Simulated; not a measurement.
# GaAs monolayer: energy less the reference against strain, fitted and tested on a withheld row

System: GaAs monolayer, 1 Ga and 1 As in the cell.

Method: DFT PBEsol, scalar-relativistic, plane waves, PAW; PAW set soft_1. Settings shared by all rows: cutoff 420 eV, 9×9×1 k-mesh. The width is clamped, so the contraction across the strain that a free sheet shows is left out. The starting cell was built on a prototype and not taken from a measurement. The PAW files were made for PBE; the program adapts parts of them to the functional of the run, but their partial waves stay those of PBE, an approximation that was not tested in this session. Only the zone centre was solved, so an instability at another wavevector cannot show here.

Energies are extrapolated to zero smearing, and E0 is that at rest; the cell is clamped and the atoms are relaxed.

Computed values, one withheld:

| strain (%) | energy less the reference (meV/atom) |
| --- | --- |
| -3 | 10.74 |
| -2 | 4.73 |
| -1 | 1.17 |
| 0 | 0.00 |
| 1 | 1.15 |
| 2 | ? |
| 3 | 10.11 |
| 4 | 17.75 |
| 5 | 27.36 |

What energy less the reference should the row at strain = 2 % hold? Fit a suitable law to the other rows.

**Law.** Counted from rest, the energy starts with the square of the strain, and a cubic term holds the first anharmonic part. In symbols, E = c2 x² + c3 x³, x in %, with energy less the reference in meV/atom.

**Fit.** Least squares on 7 rows gives c2 = 1.1575 and c3 = -0.01244.

```csv
strain (%),computed,fit,computed − fit
-3,10.74,10.753,-0.013
-2,4.73,4.730,0.000
-1,1.17,1.170,0.000
1,1.15,1.145,0.005
3,10.11,10.082,0.028
4,17.75,17.724,0.026
5,27.36,27.383,-0.023
```

The cubic term is negative, so stretching costs less than compression of the same size.

**Prediction.** At strain = 2 % the law predicts 4.530 meV/atom. The computed value is 4.55 meV/atom, 0.020 above the prediction. The row lies between fitted rows, so this is an interpolation. The miss is about equal to the rms residual of the fit, 0.018.

Wall times in the study that this comes from, which may hold more runs than are used here (PBEsol, GaAs, 2 atoms, k-mesh 9×9×1, cutoff 420 eV), all on 4 threads of Arm Neoverse V1, shared host:

| run | runs | wall time |
| --- | --- | --- |
| cell relaxation | 2 | 8.8 to 13 s each |
| DFPT phonons | 9 | 25 to 32 s each |
| relaxation of atoms | 8 | 16 to 17 s each |

[Logs are printed without paths, hosts, clocks, repeated set-up lines and the standing remarks that a program may print on its own settings, such as how far it seeks lower states.]

[Hosts, paths, dates, database ids (printed as entryN), source tags and the programs' standing remarks are cut or masked in the printed files.]
